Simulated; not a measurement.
# Mg on Zr(0001): change of the work function, part 3 of 6

Aim: the work function of Zr(0001) at several coverages of Mg (fcc site), and the dipole that each adsorbate carries.

Plane-wave DFT, PBEsol, built-in PAW.

So far, work function, upper face (eV): step 2 (the clean slab) 4.24; step 3 (37 atoms, coverage 0.111 ML, cell 3x3) 3.72.

**4. The covered slab, k-mesh 6×6×1, coverage 0.25 ML**

System of this step: Mg/Zr(0001). The cell holds 17 atoms: 16 Zr and 1 Mg. Its edges and angles: a = 6.460 Å, b = 6.460 Å, c = 28.311 Å, α = 90.0°, β = 90.0°, γ = 60.0°. Vacuum lies along c.

Another coverage, to see how the dipoles act on each other as their distance changes.

Input file input.yaml:

```yaml
crystal:
  lattice:
    - [6.46, 0.0, 0.0]
    - [3.23, 5.5945241084, 0.0]
    - [0.0, 0.0, 28.3107471241]
  atoms:
    - { symbol: Zr, position: [0.3333333333, 0.3333333333, 0.3179004765] }
    - { symbol: Zr, position: [0.0, 0.0, 0.4087739172] }
    - { symbol: Zr, position: [0.3333333333, 0.3333333333, 0.5008387363] }
    - { symbol: Zr, position: [0.0, 0.0, 0.5851626205] }
    - { symbol: Zr, position: [0.3333333333, 0.8333333333, 0.3179004765] }
    - { symbol: Zr, position: [0.0, 0.5, 0.4087739172] }
    - { symbol: Zr, position: [0.3333333333, 0.8333333333, 0.5008387363] }
    - { symbol: Zr, position: [0.0, 0.5, 0.5851626205] }
    - { symbol: Zr, position: [0.8333333333, 0.3333333333, 0.3179004765] }
    - { symbol: Zr, position: [0.5, 0.0, 0.4087739172] }
    - { symbol: Zr, position: [0.8333333333, 0.3333333333, 0.5008387363] }
    - { symbol: Zr, position: [0.5, 0.0, 0.5851626205] }
    - { symbol: Zr, position: [0.8333333333, 0.8333333333, 0.3179004765] }
    - { symbol: Zr, position: [0.5, 0.5, 0.4087739172] }
    - { symbol: Zr, position: [0.8333333333, 0.8333333333, 0.5008387363] }
    - { symbol: Zr, position: [0.5, 0.5, 0.5851626205] }
    - { symbol: Mg, position: [0.1666666667, 0.1666666667, 0.6820995235] }
kpoints:
  mp_grid: { grid: [6, 6, 1] }
hamiltonian:
  xc: pbesol
scf:
  occupations: { method: fermi_dirac, width: 0.1 }
  convergence: { dr2_threshold: 1.0e-08 }
efield:
  axis: 3
  dipole_correction: true
  ramp_position: 0.97
  ramp_width: 0.06
relax:
  f_tol: 0.02
  max_steps: 60
  constraints: [{ sites: [0, 1, 4, 5, 8, 9, 12, 13] }]
output:
  bader: true
  dos: { projected: true, e_range: [-8, 4] }
  write_potential: true
  write_density: true
  volumetric_format: npy
  elf: true
```

Run with:

```
dft run input.yaml --threads 4 --pin off --max-ram 12288MiB --backend cpu --events-out ev --progress --plain --runs-dir out
```

Numbers of over 12 decimals in the logs are rounded to 6 here.

What it wrote:

```text
[...]
Crystal: 17 atoms, lattice volume = 1023.168 Å³
Basis set: ecut = 420 eV, 20003 PW (Γ), exchange–correlation on 90×90×384 points (8 copies of the dense FFT grid, shifted against one another)
Bands: 122, of which v1, the nominal top of the filled ones, is band 101 counted from 1 (100 counted from 0)
Symmetry: 6 space group operations
[...]
k-points: 7 of 36 (time reversal used)
[...]
SCF iter   1: F=—  HF=-67962.276736 eV  |F-HF|=—  |Δ(HF+E_count)|=         —  Δρ=4.94e-3  dr2=2.98e0  ethr=1.77e-3  p=0.219 e·Å  D=3.87e-2 V/Å  ΔV_dip=-1.10 eV  dr2_dipole=2.97e-2  V_vac-E_F(+/−)=3.15/4.25 eV  ⟨swp⟩=12.3  Hψ=4310  notcnv=0
[...]
SCF iter  10: F=-67962.186187 eV  HF=-67962.186187 eV  |F-HF|=8.59e-10  |Δ(HF+E_count)|=   8.57e-9  Δρ=2.96e-7  dr2=2.90e-9  ethr=4.95e-12  p=0.214 e·Å  D=3.79e-2 V/Å  ΔV_dip=-1.07 eV  dr2_dipole=5.14e-11  V_vac-E_F(+/−)=3.19/4.26 eV  ⟨swp⟩=9.7  Hψ=5704  notcnv=0
SCF 1 converged in 10 iterations: F = -67962.186187 eV  dr2 = 2.90e-9
[...]
relax step   1: F+E_penalty+E_count = -67962.18618749 eV  Δ(F+E_penalty+E_count) = +0.000e0 eV  max|allowed force component| = 7.068e-1 eV/Å  Δτ_max = 0.0000 Å  (10 SCF iters, accepted)
[...]
SCF iter  10: F=-67962.307847 eV  HF=-67962.307847 eV  |F-HF|=2.91e-11  |Δ(HF+E_count)|=   1.46e-8  Δρ=3.04e-7  dr2=2.09e-9  ethr=4.95e-12  p=0.218 e·Å  D=3.86e-2 V/Å  ΔV_dip=-1.09 eV  dr2_dipole=1.37e-11  V_vac-E_F(+/−)=3.17/4.26 eV  ⟨swp⟩=10.0  Hψ=6018  notcnv=0
SCF 2 converged in 10 iterations: F = -67962.307847 eV  dr2 = 2.09e-9
relax step   2: F+E_penalty+E_count = -67962.30784737 eV  Δ(F+E_penalty+E_count) = -1.217e-1 eV  max|allowed force component| = 5.681e-1 eV/Å  Δτ_max = 0.1862 Å  (10 SCF iters, accepted)
[...]
SCF iter   1: F=—  HF=-67962.405786 eV  |F-HF|=—  |Δ(HF+E_count)|=         —  Δρ=2.46e-3  dr2=1.76e0  ethr=4.91e-4  p=0.218 e·Å  D=3.86e-2 V/Å  ΔV_dip=-1.09 eV  dr2_dipole=6.03e-1  V_vac-E_F(+/−)=3.18/4.28 eV  ⟨swp⟩=1.0  Hψ=2664  notcnv=0
[...]
eigensolver tolerance schedule calibrated: the retry pair's looser diagonalisation under-reported the residual by θ = 0.44 (0.55/decade); ethr = c·dr2/N_el runs at the constant in force after the calibration composes with the one it found (an armed cap, an earlier calibration), c = 3.3e-3
[...]
SCF iter   2: F=—  HF=-67962.374563 eV  |F-HF|=—  |Δ(HF+E_count)|=   3.12e-2  Δρ=7.13e-4  dr2=1.68e-2  ethr=2.92e-5  p=0.214 e·Å  D=3.79e-2 V/Å  ΔV_dip=-1.07 eV  dr2_dipole=3.45e-3  V_vac-E_F(+/−)=3.19/4.26 eV  ⟨swp⟩=3.0  Hψ=1382  notcnv=0
[...]
SCF iter   9: F=-67962.372917 eV  HF=-67962.372917 eV  |F-HF|=1.67e-9  |Δ(HF+E_count)|=   2.42e-8  Δρ=2.93e-7  dr2=1.53e-9  ethr=1.00e-12  p=0.206 e·Å  D=3.64e-2 V/Å  ΔV_dip=-1.03 eV  dr2_dipole=5.92e-12  V_vac-E_F(+/−)=3.23/4.26 eV  ⟨swp⟩=10.1  Hψ=5551  notcnv=0
SCF 3 converged in 9 iterations: F = -67962.372917 eV  dr2 = 1.53e-9
relax step   3: F+E_penalty+E_count = -67962.37291749 eV  Δ(F+E_penalty+E_count) = -6.507e-2 eV  max|allowed force component| = 1.290e-1 eV/Å  Δτ_max = 0.1991 Å  (9 SCF iters, accepted)
[...]
relax step   4: F+E_penalty+E_count = -67962.37912784 eV  Δ(F+E_penalty+E_count) = -6.210e-3 eV  max|allowed force component| = 4.205e-2 eV/Å  Δτ_max = 0.0384 Å  (9 SCF iters, accepted)
SCF iter   1: F=—  HF=-67962.381650 eV  |F-HF|=—  |Δ(HF+E_count)|=         —  Δρ=4.68e-4  dr2=1.53e-2  ethr=1.79e-4  p=0.210 e·Å  D=3.71e-2 V/Å  ΔV_dip=-1.05 eV  dr2_dipole=1.15e-3  V_vac-E_F(+/−)=3.22/4.26 eV  ⟨swp⟩=2.0  Hψ=1170  notcnv=0
[...]
SCF iter   7: F=-67962.380357 eV  HF=-67962.380357 eV  |F-HF|=3.48e-9  |Δ(HF+E_count)|=   3.50e-8  Δρ=6.02e-7  dr2=9.53e-9  ethr=4.95e-12  p=0.211 e·Å  D=3.73e-2 V/Å  ΔV_dip=-1.06 eV  dr2_dipole=5.17e-13  V_vac-E_F(+/−)=3.21/4.26 eV  ⟨swp⟩=11.1  Hψ=6604  notcnv=0
SCF 5 converged in 7 iterations: F = -67962.380357 eV  dr2 = 9.53e-9
relax step   5: F+E_penalty+E_count = -67962.38035736 eV  Δ(F+E_penalty+E_count) = -1.230e-3 eV  max|allowed force component| = 1.745e-2 eV/Å  Δτ_max = 0.0105 Å  (7 SCF iters, accepted)
[...]
SCF converged after 7 iterations
Free energy (F): -67962.380357 eV
[...]
Internal energy: -67961.498479 eV  (E = F + TS)
E sigma→0 (E₀):  -67961.939418 eV
Entropy (-TS):   -0.881878 eV (-51.875 meV/atom)
Fermi energy:    2.957769 eV
Dipole field:    D = 0.037278 V/Å  (p = 0.210782 e·Å, saw-weighted, corrected)
Work function:   Φ+ = 3.2088 eV   Φ− = 4.2642 eV
[...]
--- Forces (eV/Å), atoms counted from 1 ---
  atom   1  Zr    -0.00910572    -0.00525719     0.61104597
  atom   2  Zr     0.01366546     0.00788976    -0.63435823
  atom   3  Zr    -0.00744453    -0.00429810     0.00483427
  atom   4  Zr    -0.01273689    -0.00735364     0.00085447
  atom   5  Zr     0.00000000     0.01051438     0.61104597
  atom   6  Zr    -0.00000000    -0.01577952    -0.63435823
  atom   7  Zr     0.00000000     0.00859620     0.00483427
  atom   8  Zr     0.00000000     0.01470729     0.00085447
  atom   9  Zr     0.00910572    -0.00525719     0.61104597
  atom  10  Zr    -0.01366546     0.00788976    -0.63435823
  atom  11  Zr     0.00744453    -0.00429810     0.00483427
  atom  12  Zr     0.01273689    -0.00735364     0.00085447
  atom  13  Zr     0.00000000    -0.00000000     0.57519820
  atom  14  Zr    -0.00000000     0.00000000    -0.50977137
  atom  15  Zr     0.00000000    -0.00000000    -0.00834196
  atom  16  Zr     0.00000000     0.00000000     0.01320393
  atom  17  Mg    -0.00000000    -0.00000000    -0.01745065
  max |Σ_I F_I| component: 3.24e-5 eV/Å
--- Band table (eV; the first three rows and the last of 7) ---
  k-point 0: bands = [... 97 lower, 3.0104, 3.4542, 3.5992, 3.6504, 3.6573, 3.6573, 3.7052, 3.7052, ... 17 higher]
  k-point 1: bands = [... 97 lower, 2.9666, 3.2719, 3.3280, 3.3765, 3.3844, 3.4284, 3.5248, 3.5771, ... 17 higher]
  k-point 2: bands = [... 97 lower, 2.8002, 2.8163, 2.9298, 2.9629, 2.9756, 3.0718, 3.1681, 3.2950, ... 17 higher]
  k-point 6: bands = [... 97 lower, 2.4809, 2.4929, 2.5317, 2.5340, 2.5403, 2.8662, 3.0132, 3.0203, ... 17 higher]
--- Relaxed structure (5 steps of the walk, 5 accepted, 0 SCFs on fresh bases) ---
  F+E_penalty+E_count = -67962.38035736 eV   max|allowed force component| = 1.745e-2 eV/Å
  atoms:
    - { symbol: Zr, position: [0.333333, 0.333333, 0.317900] }
    - { symbol: Zr, position: [2.66671216701714e-17, 2.66671216701714e-17, 0.408774] }
    - { symbol: Zr, position: [0.334994, 0.334994, 0.500684] }
    - { symbol: Zr, position: [-0.000809383, -0.000809383, 0.585008] }
    - { symbol: Zr, position: [0.333333, 0.833333, 0.317900] }
    - { symbol: Zr, position: [0.0, 0.5, 0.408774] }
    - { symbol: Zr, position: [0.334994, 0.830011, 0.500684] }
    - { symbol: Zr, position: [-0.000809383, 0.501619, 0.585008] }
    - { symbol: Zr, position: [0.833333, 0.333333, 0.317900] }
    - { symbol: Zr, position: [0.5, 2.66671216701714e-17, 0.408774] }
    - { symbol: Zr, position: [0.830011, 0.334994, 0.500684] }
    - { symbol: Zr, position: [0.501619, -0.000809383, 0.585008] }
    - { symbol: Zr, position: [0.833333, 0.833333, 0.317900] }
    - { symbol: Zr, position: [0.500000, 0.5, 0.408774] }
    - { symbol: Zr, position: [0.833333, 0.833333, 0.497483] }
    - { symbol: Zr, position: [0.500000, 0.5, 0.590675] }
    - { symbol: Mg, position: [0.166667, 0.166667, 0.670705] }
--- Bader charges: 17 sites ---
  site symbol  charge [e]  shift [e] shared [e]
     0     Zr     -0.0629     0.0000    -0.0629
     1     Zr      0.0653     0.0000     0.0653
     2     Zr      0.0951     0.0000     0.0905
     3     Zr     -0.2008     0.0000    -0.2008
     4     Zr     -0.0629     0.0000    -0.0629
     5     Zr      0.0654     0.0000     0.0654
     6     Zr      0.0951     0.0000     0.0905
     7     Zr     -0.2008     0.0000    -0.2008
     8     Zr     -0.0629     0.0000    -0.0629
     9     Zr      0.0654     0.0000     0.0654
    10     Zr      0.0951     0.0000     0.0905
    11     Zr     -0.2008     0.0000    -0.2008
    12     Zr     -0.0636     0.0000    -0.0636
    13     Zr      0.0617     0.0000     0.0613
    14     Zr      0.0301     0.0000     0.0301
    15     Zr      0.0362     0.0000     0.0352
    16     Mg      0.2603     0.0001     0.2603
  maxima off the nuclei: 1, with 0.0151 electrons
  on the straight line to a nucleus their density falls by 6.6e-5 of itself; PAW files or a low cutoff
  can make one that falls by little (a run on other files and one at a higher cutoff tell): if they did, read the shared
  charge, to which what the maxima have on the atom's side is counted
  estimated error of the sums over rays = 4.8e-4 e
```

It took 2.3 min on 4 threads of Arm Neoverse V2, shared host; peak memory 2.9 GiB.

Relaxation path:

```
step  energy less that of the first step (eV)  largest force component (eV/Å)
   1                                   0.0000                          0.7068
   2                                  -0.1217                          0.5681
   3                                  -0.1867                          0.1290
   4                                  -0.1929                          0.0420
   5                                  -0.1942                          0.0175
```

The run keeps the 6 symmetry operations that it works with, so distortions that break them were not tested.

The atoms that moved most (Å):

```
atom      dx      dy      dz  length
Mg17   0.000   0.000  -0.323   0.323
Zr16   0.000   0.000   0.156   0.156
Zr15   0.000   0.000  -0.095   0.095
 Zr3   0.016   0.009  -0.004   0.019
 Zr7   0.000  -0.019  -0.004   0.019
Zr11  -0.016   0.009  -0.004   0.019
 Zr8   0.000   0.009  -0.004   0.010
Zr12   0.008  -0.005  -0.004   0.010
```

The relaxed structure:

```cif
data_structure
_symmetry_space_group_name_H-M 'P 1'
_symmetry_Int_Tables_number 1
_cell_length_a 6.4600
_cell_length_b 6.4600
_cell_length_c 28.3107
_cell_angle_alpha 90.000
_cell_angle_beta 90.000
_cell_angle_gamma 60.000
_cell_volume 1023.17
loop_
_atom_site_label
_atom_site_type_symbol
_atom_site_fract_x
_atom_site_fract_y
_atom_site_fract_z
_atom_site_occupancy
Zr1 Zr 0.33333 0.33333 0.31790 1
Zr2 Zr 0.00000 0.00000 0.40877 1
Zr3 Zr 0.33499 0.33499 0.50068 1
Zr4 Zr 0.99919 0.99919 0.58501 1
Zr5 Zr 0.33333 0.83333 0.31790 1
Zr6 Zr 0.00000 0.50000 0.40877 1
Zr7 Zr 0.33499 0.83001 0.50068 1
Zr8 Zr 0.99919 0.50162 0.58501 1
Zr9 Zr 0.83333 0.33333 0.31790 1
Zr10 Zr 0.50000 0.00000 0.40877 1
Zr11 Zr 0.83001 0.33499 0.50068 1
Zr12 Zr 0.50162 0.99919 0.58501 1
Zr13 Zr 0.83333 0.83333 0.31790 1
Zr14 Zr 0.50000 0.50000 0.40877 1
Zr15 Zr 0.83333 0.83333 0.49748 1
Zr16 Zr 0.50000 0.50000 0.59067 1
Mg17 Mg 0.16667 0.16667 0.67071 1
```

This step gave:

| Property | Result |
| --- | --- |
| energy at zero smearing | -67961.9394 eV |
| work function, upper face | 3.209 eV |
| work function, lower face | 4.264 eV |
| dipole along the normal | 0.2108 e·Å |
| step between the vacuum levels | -1.055 eV |

The density of states has structure finer than the step of the table below, so its rows give means over 0.2 eV, whole bins alone (the curve runs from -8 to 1.05 eV). Peaks (eV: height): -1.35: 39.0, -0.81: 48.7, 0.06: 48.4, 0.27: 50.8, 0.54: 38.9, 0.90: 52.5, 1.02: 44.5.

Density of states against energy, zero at the Fermi level; means over each step:

```csv
energy (eV),density of states (states/eV a cell)
-5.4,0
-5.2,0.752
-5.0,1.04
-4.8,1.18
-4.6,1.20
-4.4,2.13
-4.2,2.52
-4.0,3.54
-3.8,2.96
-3.6,2.81
-3.4,5.96
-3.2,6.18
-3.0,5.72
-2.8,10.7
-2.6,18.0
-2.4,17.6
-2.2,21.0
-2.0,23.9
-1.8,19.0
-1.6,14.3
-1.4,20.8
-1.2,17.8
-1.0,21.8
-0.8,32.6
-0.6,12.0
-0.4,20.8
-0.2,23.8
0.0,31.1
0.2,28.3
0.4,28.0
0.6,29.7
0.8,30.1
```

Projected DOS per atom over height of the atomic layer and energy from the Fermi level. Layers: Zr4 Zr4 Zr4 Zr4 Mg from below.

Ten even steps from '_' (0.00 states/eV) to '@' (2.29 states/eV), each cell a mean:
```
%%%%##%%..
@@++++%%::
@@++++%%..
**====++__
**##++++__
++====**__
----====::
++****++::
--++++==..
::--==::::
..........
______..__
__________
__________
__________
__________
__________
__________
__________
__________
__________
__________
```
Columns: height of the atomic layer (Å) from 9 to 19.0; rows upwards: energy from the Fermi level (eV) from -7.96 to 1.04.

Electrostatic potential energy in the ca plane at fractional y = 0.000, with atoms of Zr within 0.2 Å of it. With pseudopotentials it is smooth inside the atoms' cores, unlike the true potential.

Ten even steps from '0' (-63 eV) to '9' (7 eV), each cell a mean:
```
99730015899999986200268999999999999999999999
99863357899999998533589999999999999999999999
99987788998888999877899999999999999999999999
89999999998777899999999999999999999999999999
89999999998777899999999999999999999999999999
99987788998888999877899999999999999999999999
99863257899999998533589999999999999999999999
99730015899999986200268999999999999999999999
99720005899999986100168999999999999999999999
99841026899999997311378999999999999999999999
99876568999888998766789999999999999999999999
99998889998878899988999988899999999999999999
89999999998777899999999988889999999999999999
99998889998878899988999988899999999999999999
99876578999888998766789999999999999999999999
99841026899999997311378999999999999999999999
99720005899999986100168999999999999999999999
```
Columns run along c (16.0 Å, from fractional 0.35 to 0.91 of the cell; values clipped at the 3rd and 97th percentile), rows up along a (6.5 Å). Atoms in or near the plane, at fractional coordinates: Zr at (0.41, 0.00), Zr at (0.59, 0.00), Zr at (0.41, 0.50), Zr at (0.59, 0.50).

ELF in the ca plane at fractional y = 0.000, with atoms of Zr within 0.2 Å of it. It is the smooth field of the valence electrons, not physical close to the nuclei.

Ten even steps from '0' (0.00) to '9' (0.78), each cell a mean:
```
63498697357778735966961123443211000000000000
43259983243334532799731122221100000000000000
23223322322222232233212332110000000000000000
24542234422453235322234432100000000000000000
24542234422453234322234432100000000000000000
23223422322222232244222322110000000000000000
43269983244334532799731122221100000000000000
63497597357778735966961123443211000000000000
73596297358889846944971246666542100000000000
63389995245556633899941467788864210000000000
33236752232222332466423654468986420000000000
23422223431332233322236621127997521000000000
14543235522453235433358610016998531000000000
23422223431332233322236621127997521000000000
33236752232222332466423654468986420000000000
63389995245556633999941367788864210000000000
73595298358889846943971246676542100000000000
```
Columns run along c (16.0 Å, from fractional 0.35 to 0.91 of the cell), rows up along a (6.5 Å). Atoms in or near the plane, at fractional coordinates: Zr at (0.41, 0.00), Zr at (0.59, 0.00), Zr at (0.41, 0.50), Zr at (0.59, 0.50).

Valence density in the ca plane at fractional y = 0.000, with atoms of Zr within 0.2 Å of it. It is the smooth field of the valence electrons, not physical close to the nuclei.

Ten steps, logarithmic in the rise over the least value, from '0' (0.0 e/Å³) to '9' (3.9 e/Å³), each cell a mean:
```
34689997433333446999963211000000000000000000
33468875433444335788752110000000000000000000
33345554334554333455432110000000000000000000
43333333334665433333322110000000000000000000
43333333334665433333322110000000000000000000
33345554334454333455432110000000000000000000
33478985433444345788752110000000000000000000
34689997433333446999963211000000000000000000
34699997433333446999973211100000000000000000
33589996433334345899863221110000000000000000
33457764333444334677643222211000000000000000
33334443334555433444333322211000000000000000
43333333334565433333333333221000000000000000
33334443334555433444333322211000000000000000
33457764333444334677643222211000000000000000
33589996433334345899853221110000000000000000
34699997433333447999973211100000000000000000
```
Columns run along c (16.0 Å, from fractional 0.35 to 0.91 of the cell), rows up along a (6.5 Å). Atoms in or near the plane, at fractional coordinates: Zr at (0.41, 0.00), Zr at (0.59, 0.00), Zr at (0.41, 0.50), Zr at (0.59, 0.50).

The relaxation took 5 steps and lowered the energy by 0.19 eV; the largest force on the free atoms ends at 0.017 eV/Å.

By hand: a sheet of dipoles makes a step −p/(ε₀A) in the electron's potential. With e/ε₀ = 180.95 V·Å, p = 0.2108 e·Å and A = 36.14 Å², that is −180.95 × (0.2108) / 36.14 = -1.055 eV, and the two vacuum levels of the run differ by -1.055 eV.

The covered face has 3.21 eV, -1.03 eV against the clean one; the bare back face has moved by +0.00 eV, a measure of how thin the slab is.

(Continued in part 4 of 6.)

[Logs are printed without paths, hosts, clocks, repeated set-up lines and the standing remarks that a program may print on its own settings, such as how far it seeks lower states.]

[Hosts, paths, dates, database ids (printed as entryN), source tags and the programs' standing remarks are cut or masked in the printed files.]

[Maps of the electrostatic potential energy from the program leave out the sawtooth potential of an applied field or a dipole correction, so their vacuum need not be flat; planar profiles and work functions include it.]

[The density of states shown here was stored with 400 of the rows of the run's finer table, so its peaks can read low, often by over a quarter, or be missed, and its means over a window can be off by a tenth or more.]
